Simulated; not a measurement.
# Photoemission of amorphous Li3PO4, part 4 of 7

How wide do site differences make the core lines of amorphous Li3PO4?

DFT, PBE, plane-wave PAW, scalar-relativistic; PAW set soft_1.

So far. Step 4 (Dynamics at 1320 K): Beyond half the shortest lattice vector, 3.5 Å, g(r) counts periodic images.

### 5. Dynamics at 300 K

A short run with the thermostat set to 300 K, starting from rest and too brief to equilibrate, lets it settle further; the cutoff and mesh are cut down, since only a plausible structure is wanted.

Contents of input.yaml:

```yaml
crystal:
  lattice:
    - [7.0445875926, 0.0, 0.0]
    - [0.0, 7.0445875926, 0.0]
    - [0.0, 0.0, 7.0445875926]
  atoms:
    - { symbol: Li, position: [0.028727499, 0.3649357468, 1.2140004885] }
    - { symbol: Li, position: [0.0762445413, 0.4965473108, 0.695766653] }
    - { symbol: Li, position: [-0.2072720397, 1.0407243392, 0.9017465826] }
    - { symbol: Li, position: [0.3729798396, 0.0742450281, 0.3560371092] }
    - { symbol: Li, position: [-0.060311424, 0.619275493, 0.4160647514] }
    - { symbol: Li, position: [0.3181037737, 0.564021618, 0.9988788616] }
    - { symbol: Li, position: [0.6886766023, 0.8870045776, 0.2688649612] }
    - { symbol: Li, position: [-0.3631832918, 0.3170567553, 0.2015667956] }
    - { symbol: Li, position: [0.5416711986, -0.1675513863, 1.6117786685] }
    - { symbol: Li, position: [0.8571973286, 0.3059729933, 0.9080994265] }
    - { symbol: Li, position: [0.0263270712, 0.9846082658, 0.1881318255] }
    - { symbol: Li, position: [0.5443075358, 0.3382101119, 0.6605037833] }
    - { symbol: P, position: [0.3847086457, 0.575160619, 0.4286466942] }
    - { symbol: P, position: [0.231980044, 1.1510651631, -0.1160174525] }
    - { symbol: P, position: [-0.0890905975, 1.0600791072, 0.5722913317] }
    - { symbol: P, position: [0.7285779928, 0.623554233, 0.9249567271] }
    - { symbol: O, position: [0.1122547742, 0.3392116307, -0.0688857682] }
    - { symbol: O, position: [0.7074296449, 1.0373009248, 0.6285463915] }
    - { symbol: O, position: [-0.1244935267, 0.6142554038, 0.0750365872] }
    - { symbol: O, position: [0.3585911862, 0.1527350019, 0.7175823218] }
    - { symbol: O, position: [-0.1960011541, 1.1006398321, 0.1388136507] }
    - { symbol: O, position: [0.3717475851, 0.5695632366, 0.6499646935] }
    - { symbol: O, position: [0.573876118, 0.4530301065, -0.0578789136] }
    - { symbol: O, position: [0.2829727588, 1.0674123833, 1.0780267268] }
    - { symbol: O, position: [0.0254905573, 0.0586788534, 0.7821681955] }
    - { symbol: O, position: [-0.0131382459, -0.1032850434, 0.4660761073] }
    - { symbol: O, position: [0.4388066378, 0.7911321103, 0.3666940997] }
    - { symbol: O, position: [0.2134362909, 0.5086617943, 0.3139856773] }
    - { symbol: O, position: [0.6171192995, 0.7994269739, 0.9412558216] }
    - { symbol: O, position: [0.5416380348, 0.4358197255, 0.3973245651] }
    - { symbol: O, position: [-0.1693864964, 0.5795271325, 0.7119128155] }
    - { symbol: O, position: [-0.0653944911, 0.2628220197, 0.5086947235] }
kpoints:
  mp_grid: { grid: [1, 1, 1] }
scf:
  occupations: { method: fermi_dirac, width: 0.1 }
  n_extra_bands: 22
hamiltonian:
  xc: pbe
  pseudopotentials: { kind: paw, paw: { folder: soft_1 } }
output:
  forces: true
basis:
  ecutwfc: 320
md:
  timestep: 1.5
  n_steps: 264
  ensemble: nvt_langevin
  temperature: 300
  seed: 1
```

Started as:

```bash
$ dft run input.yaml --threads 8 --pin off --max-ram 23552MiB --backend cpu --events-out ev --progress --plain --runs-dir out
```

Numbers of over 12 decimals in the logs are rounded to 6 here.

What it wrote:

```text
[...]
Crystal: 32 atoms, lattice volume = 349.596 Å³
Basis set: ecut = 320 eV, 4553 PW (Γ), exchange–correlation on 90×90×90 points (8 copies of the dense FFT grid, shifted against one another)
Bands: 98, of which v1, the nominal top of the filled ones, is band 76 counted from 1 (75 counted from 0)
Symmetry: 1 space group operations
k-points: 1
[...]
SCF iter   1: F=—  HF=-14592.210747 eV  |F-HF|=—  |Δ(HF+E_count)|=         —  Δρ=9.70e-2  dr2=4.07e1  ethr=3.10e-3  ⟨swp⟩=7.0  Hψ=453  notcnv=0  defer=7
[...]
SCF iter  13: F=-14580.733200 eV  HF=-14580.733200 eV  |F-HF|=4.14e-9  |Δ(HF+E_count)|=   8.35e-9  Δρ=1.26e-6  dr2=5.10e-9  ethr=2.11e-11  ⟨swp⟩=5.0  Hψ=387  notcnv=0
SCF 1 converged in 13 iterations: F = -14580.733200 eV  dr2 = 5.10e-9
[...]
md step     0: t =     0.00 fs  T =     0.0 K  F+E_penalty+E_count = -14580.73319995 eV  E_kin = 0.000000 eV  (13 SCF iters)
[...]
SCF iter   7: F=-14580.847957 eV  HF=-14580.847957 eV  |F-HF|=1.10e-8  |Δ(HF+E_count)|=   3.95e-8  Δρ=2.92e-6  dr2=2.43e-8  ethr=2.11e-11  ⟨swp⟩=6.0  Hψ=337  notcnv=0
SCF 2 converged in 7 iterations: F = -14580.847957 eV  dr2 = 2.43e-8
md step     1: t =     1.50 fs  T =    38.0 K  F+E_penalty+E_count = -14580.84795662 eV  E_kin = 0.156983 eV  (7 SCF iters)
[...]
SCF iter   8: F=-14581.151731 eV  HF=-14581.151731 eV  |F-HF|=2.19e-9  |Δ(HF+E_count)|=   1.70e-8  Δρ=2.87e-6  dr2=2.52e-8  ethr=2.11e-11  ⟨swp⟩=4.0  Hψ=396  notcnv=0
SCF 3 converged in 8 iterations: F = -14581.151731 eV  dr2 = 2.52e-8
md step     2: t =     3.00 fs  T =   112.0 K  F+E_penalty+E_count = -14581.15173052 eV  E_kin = 0.463182 eV  (8 SCF iters)
[... from here on, the SCF cycles and remarks between the steps are left out ...]
md step     3: t =     4.50 fs  T =   217.4 K  F+E_penalty+E_count = -14581.56994074 eV  E_kin = 0.899431 eV  (9 SCF iters)
md step     4: t =     6.00 fs  T =   317.2 K  F+E_penalty+E_count = -14582.01897373 eV  E_kin = 1.311976 eV  (9 SCF iters)
md step     5: t =     7.50 fs  T =   403.8 K  F+E_penalty+E_count = -14582.42561308 eV  E_kin = 1.670443 eV  (7 SCF iters)
md step     6: t =     9.00 fs  T =   479.5 K  F+E_penalty+E_count = -14582.75472138 eV  E_kin = 1.983204 eV  (7 SCF iters)
md step     7: t =    10.50 fs  T =   521.1 K  F+E_penalty+E_count = -14582.99374506 eV  E_kin = 2.155577 eV  (7 SCF iters)
md step     8: t =    12.00 fs  T =   535.4 K  F+E_penalty+E_count = -14583.14148423 eV  E_kin = 2.214767 eV  (6 SCF iters)
md step     9: t =    13.50 fs  T =   561.7 K  F+E_penalty+E_count = -14583.22153634 eV  E_kin = 2.323194 eV  (7 SCF iters)
md step    10: t =    15.00 fs  T =   574.3 K  F+E_penalty+E_count = -14583.26436418 eV  E_kin = 2.375664 eV  (9 SCF iters)
md step    11: t =    16.50 fs  T =   564.6 K  F+E_penalty+E_count = -14583.29181842 eV  E_kin = 2.335381 eV  (7 SCF iters)
md step    12: t =    18.00 fs  T =   566.6 K  F+E_penalty+E_count = -14583.32587678 eV  E_kin = 2.343576 eV  (7 SCF iters)
md step    13: t =    19.50 fs  T =   577.7 K  F+E_penalty+E_count = -14583.37853030 eV  E_kin = 2.389653 eV  (7 SCF iters)
md step    14: t =    21.00 fs  T =   602.3 K  F+E_penalty+E_count = -14583.45290491 eV  E_kin = 2.491125 eV  (7 SCF iters)
md step    15: t =    22.50 fs  T =   628.5 K  F+E_penalty+E_count = -14583.55048460 eV  E_kin = 2.599616 eV  (6 SCF iters)
md step    16: t =    24.00 fs  T =   640.3 K  F+E_penalty+E_count = -14583.65993632 eV  E_kin = 2.648464 eV  (7 SCF iters)
md step    17: t =    25.50 fs  T =   617.9 K  F+E_penalty+E_count = -14583.74200934 eV  E_kin = 2.555776 eV  (6 SCF iters)
md step    18: t =    27.00 fs  T =   623.5 K  F+E_penalty+E_count = -14583.78504312 eV  E_kin = 2.579111 eV  (7 SCF iters)
md step    19: t =    28.50 fs  T =   618.6 K  F+E_penalty+E_count = -14583.79042129 eV  E_kin = 2.558563 eV  (6 SCF iters)
md step    20: t =    30.00 fs  T =   587.2 K  F+E_penalty+E_count = -14583.75617633 eV  E_kin = 2.428804 eV  (9 SCF iters)
md step    21: t =    31.50 fs  T =   594.5 K  F+E_penalty+E_count = -14583.71936351 eV  E_kin = 2.458978 eV  (7 SCF iters)
md step    22: t =    33.00 fs  T =   580.9 K  F+E_penalty+E_count = -14583.72268139 eV  E_kin = 2.402693 eV  (7 SCF iters)
md step    23: t =    34.50 fs  T =   565.1 K  F+E_penalty+E_count = -14583.78564058 eV  E_kin = 2.337528 eV  (6 SCF iters)
md step    24: t =    36.00 fs  T =   574.2 K  F+E_penalty+E_count = -14583.91718723 eV  E_kin = 2.375250 eV  (7 SCF iters)
md step    25: t =    37.50 fs  T =   612.3 K  F+E_penalty+E_count = -14584.08270278 eV  E_kin = 2.532794 eV  (6 SCF iters)
md step    26: t =    39.00 fs  T =   619.6 K  F+E_penalty+E_count = -14584.23052376 eV  E_kin = 2.562713 eV  (7 SCF iters)
md step    27: t =    40.50 fs  T =   644.8 K  F+E_penalty+E_count = -14584.32442848 eV  E_kin = 2.667083 eV  (6 SCF iters)
md step    28: t =    42.00 fs  T =   611.0 K  F+E_penalty+E_count = -14584.33534572 eV  E_kin = 2.527121 eV  (6 SCF iters)
md step    29: t =    43.50 fs  T =   583.8 K  F+E_penalty+E_count = -14584.27388335 eV  E_kin = 2.414826 eV  (7 SCF iters)
md step    30: t =    45.00 fs  T =   558.0 K  F+E_penalty+E_count = -14584.18532694 eV  E_kin = 2.308081 eV  (9 SCF iters)
md step    31: t =    46.50 fs  T =   527.4 K  F+E_penalty+E_count = -14584.11613490 eV  E_kin = 2.181601 eV  (6 SCF iters)
md step    32: t =    48.00 fs  T =   510.8 K  F+E_penalty+E_count = -14584.09432949 eV  E_kin = 2.113001 eV  (7 SCF iters)
md step    33: t =    49.50 fs  T =   511.7 K  F+E_penalty+E_count = -14584.12152666 eV  E_kin = 2.116588 eV  (7 SCF iters)
md step    34: t =    51.00 fs  T =   498.5 K  F+E_penalty+E_count = -14584.18813653 eV  E_kin = 2.061854 eV  (6 SCF iters)
md step    35: t =    52.50 fs  T =   507.2 K  F+E_penalty+E_count = -14584.26927374 eV  E_kin = 2.097750 eV  (6 SCF iters)
md step    36: t =    54.00 fs  T =   539.2 K  F+E_penalty+E_count = -14584.34423406 eV  E_kin = 2.230132 eV  (6 SCF iters)
md step    37: t =    55.50 fs  T =   531.2 K  F+E_penalty+E_count = -14584.39672029 eV  E_kin = 2.197273 eV  (7 SCF iters)
md step    38: t =    57.00 fs  T =   546.6 K  F+E_penalty+E_count = -14584.41755894 eV  E_kin = 2.261027 eV  (6 SCF iters)
md step    39: t =    58.50 fs  T =   515.1 K  F+E_penalty+E_count = -14584.41885586 eV  E_kin = 2.130414 eV  (7 SCF iters)
[...]
md step    66: t =    99.00 fs  T =   481.3 K  F+E_penalty+E_count = -14585.10236076 eV  E_kin = 1.990874 eV  (6 SCF iters)
md step    67: t =   100.50 fs  T =   458.9 K  F+E_penalty+E_count = -14585.06287007 eV  E_kin = 1.898303 eV  (7 SCF iters)
md step    68: t =   102.00 fs  T =   456.6 K  F+E_penalty+E_count = -14585.00530502 eV  E_kin = 1.888801 eV  (6 SCF iters)
md step    69: t =   103.50 fs  T =   431.5 K  F+E_penalty+E_count = -14584.94548354 eV  E_kin = 1.784895 eV  (7 SCF iters)
md step    70: t =   105.00 fs  T =   421.8 K  F+E_penalty+E_count = -14584.90186650 eV  E_kin = 1.744716 eV  (9 SCF iters)
md step    71: t =   106.50 fs  T =   408.4 K  F+E_penalty+E_count = -14584.87821340 eV  E_kin = 1.689156 eV  (6 SCF iters)
md step    72: t =   108.00 fs  T =   419.3 K  F+E_penalty+E_count = -14584.86754658 eV  E_kin = 1.734367 eV  (6 SCF iters)
md step    73: t =   109.50 fs  T =   403.1 K  F+E_penalty+E_count = -14584.87599922 eV  E_kin = 1.667434 eV  (7 SCF iters)
md step    74: t =   111.00 fs  T =   394.8 K  F+E_penalty+E_count = -14584.90767180 eV  E_kin = 1.632964 eV  (6 SCF iters)
md step    75: t =   112.50 fs  T =   411.6 K  F+E_penalty+E_count = -14584.95114465 eV  E_kin = 1.702465 eV  (7 SCF iters)
md step    76: t =   114.00 fs  T =   414.1 K  F+E_penalty+E_count = -14584.98602684 eV  E_kin = 1.712931 eV  (6 SCF iters)
SCF iter   1: F=—  HF=-14585.014554 eV  |F-HF|=—  |Δ(HF+E_count)|=         —  Δρ=3.40e-4  dr2=2.70e-4  ethr=1.66e-6  ⟨swp⟩=3.0  Hψ=250  notcnv=0  defer=12
[...]
SCF iter   7: F=-14585.014591 eV  HF=-14585.014591 eV  |F-HF|=2.31e-10  |Δ(HF+E_count)|=  1.78e-10  Δρ=1.05e-6  dr2=3.50e-9  ethr=2.11e-11  ⟨swp⟩=5.0  Hψ=304  notcnv=0
SCF 78 converged in 7 iterations: F = -14585.014591 eV  dr2 = 3.50e-9
md step    77: t =   115.50 fs  T =   423.1 K  F+E_penalty+E_count = -14585.01459084 eV  E_kin = 1.750282 eV  (7 SCF iters)
SCF iter   1: F=—  HF=-14585.033963 eV  |F-HF|=—  |Δ(HF+E_count)|=         —  Δρ=2.86e-4  dr2=1.82e-4  ethr=1.78e-6  ⟨swp⟩=4.0  Hψ=233  notcnv=0  defer=13
[...]
```

It took 1.9 min on 8 threads of Arm Neoverse V1, shared host; peak memory 0.39 GiB.

The trajectory, sampled:

```tsv
time (fs)	T (K)	potential (meV/atom)
0.0	0	0.0
27.0	624	-95.4
52.5	507	-110.5
79.5	409	-112.5
105.0	422	-130.3
132.0	408	-141.6
159.0	433	-147.1
184.5	308	-139.3
211.5	344	-154.8
237.0	329	-155.1
264.0	363	-157.0
291.0	357	-158.2
316.5	359	-149.5
343.5	369	-154.7
369.0	310	-155.4
396.0	310	-158.0
```

Mean square displacement at the end: Li 1.00 Å², P 0.075 Å², O 0.23 Å².

Positions (Å) and forces (eV/Å) at 396.0 fs:

```xyz
32
Lattice="7.045 0.000 0.000 0.000 7.045 0.000 0.000 0.000 7.045" Properties=species:S:1:pos:R:3:forces:R:3 pbc="T T T"
Li    0.933    2.200    8.697   -0.028    0.227    0.082
Li    0.453    3.261    4.707   -0.821   -0.479   -0.022
Li   -3.378    6.892    7.039    0.227    0.309    0.278
Li    1.578   -0.924    1.976    0.035   -0.149    0.147
Li   -0.482    4.569    2.286    0.222   -0.190    0.274
Li    2.068    3.836    6.459    0.282   -0.141    0.010
Li    4.818    6.711    2.381   -0.152    0.104   -0.134
Li   -2.629    2.221    1.300   -0.368    0.080    0.472
Li    3.794   -0.819   11.622   -0.124    0.562    0.008
Li    5.869    1.686    6.562    0.021   -0.165   -0.123
Li   -0.905    6.268    0.197   -0.151    0.264   -0.148
Li    3.886    2.201    4.705    0.039    0.060   -0.507
P     2.655    4.115    3.065   -1.758    0.605   -0.719
P     1.487    7.824   -0.915   -1.290   -0.317   -1.895
P    -0.372    7.563    3.832   -0.650   -0.337    1.275
P     4.929    4.148    6.410    1.082   -1.668   -0.293
O     0.832    2.141   -0.586    0.952    0.504    1.094
O     5.179    7.785    3.954   -0.882   -0.283    1.028
O    -1.172    4.391    0.620   -0.604   -0.867   -0.810
O     2.630    0.725    5.134    0.285    0.241    0.774
O    -1.941    7.645    0.875    0.314    0.252   -0.842
O     2.049    3.958    4.476    0.272    0.864    0.394
O     3.838    3.012   -0.418    0.935    0.590    0.721
O     1.722    6.899    7.316   -0.094    0.169    0.849
O     0.168    0.106    5.379   -0.474   -0.607   -0.309
O    -0.165   -0.700    2.953    0.827   -0.771   -0.796
O     3.347    5.543    2.935   -0.930   -0.947   -0.640
O     1.403    4.042    1.966    1.747    0.776    1.061
O     4.282    5.471    6.149   -1.073    1.688   -0.320
O     3.571    2.947    2.830    1.000   -0.767   -0.602
O    -1.341    3.684    5.143    0.209   -0.264    0.783
O     0.357    1.775    3.481    0.951    0.655   -1.091
```

The pair distribution g(r) has structure finer than the step of the table below, so its rows give means over 0.25 Å, whole bins alone (the curve runs from 0.0308 to 4.90 Å). Peaks (Å: height): O–O 2.558: 4.18, 2.990: 2.56, 3.236: 1.89, 3.359: 1.99; O–Li 1.880: 5.07, 3.483: 1.65, 4.161: 1.92, 4.346: 1.70; O–P 1.510: 20.1, 4.346: 3.08; Li–Li 2.620: 2.51, 2.990: 1.93, 3.483: 1.87, 4.346: 1.29; Li–P 2.496: 3.02, 2.866: 5.29, 3.051: 4.42, 3.359: 2.08.

From the last frames. Table of pair distribution g(r) by r; means over each step:

```tsv
r (Å)	O–O	O–Li	O–P	Li–Li	Li–P
1.25	0	0	0	0	0
1.50	0	0	9.59	0	0
1.75	0	1.67	1.85	0	0
2.00	0	3.67	0	0	0
2.25	0.115	0.914	0	0.197	0
2.50	2.53	0.511	0	1.46	1.30
2.75	0.795	0.529	0	1.71	2.11
3.00	1.70	0.378	0.187	1.47	3.16
3.25	1.33	0.688	0.799	0.842	1.81
3.50	0.940	1.20	0.598	1.40	0.847
3.75	0.997	1.21	0.916	0.769	0.463
4.00	0.556	1.36	1.65	0.818	0.693
4.25	0.542	1.42	1.75	0.660	0.535
4.50	0.766	1.18	1.78	0.661	0.949
4.75	0.823	0.678	1.04	0.819	0.736
```

Beyond half the shortest lattice vector, 3.5 Å, g(r) counts periodic images.

Numbers from this step:

| Item | Value |
| --- | --- |
| free energy | -14585.7902 eV |
| Fermi energy | 5.212 eV |
| gap by band count | 4.089 eV |

[end of part 4 of 7]

[Logs are printed without paths, hosts, clocks, repeated set-up lines and the standing remarks that a program may print on its own settings, such as how far it seeks lower states.]

[Hosts, paths, dates, database ids (printed as entryN), source tags and the programs' standing remarks are cut or masked in the printed files.]

[Maps of the electrostatic potential energy from the program leave out the sawtooth potential of an applied field or a dipole correction, so their vacuum need not be flat; work functions include it.]
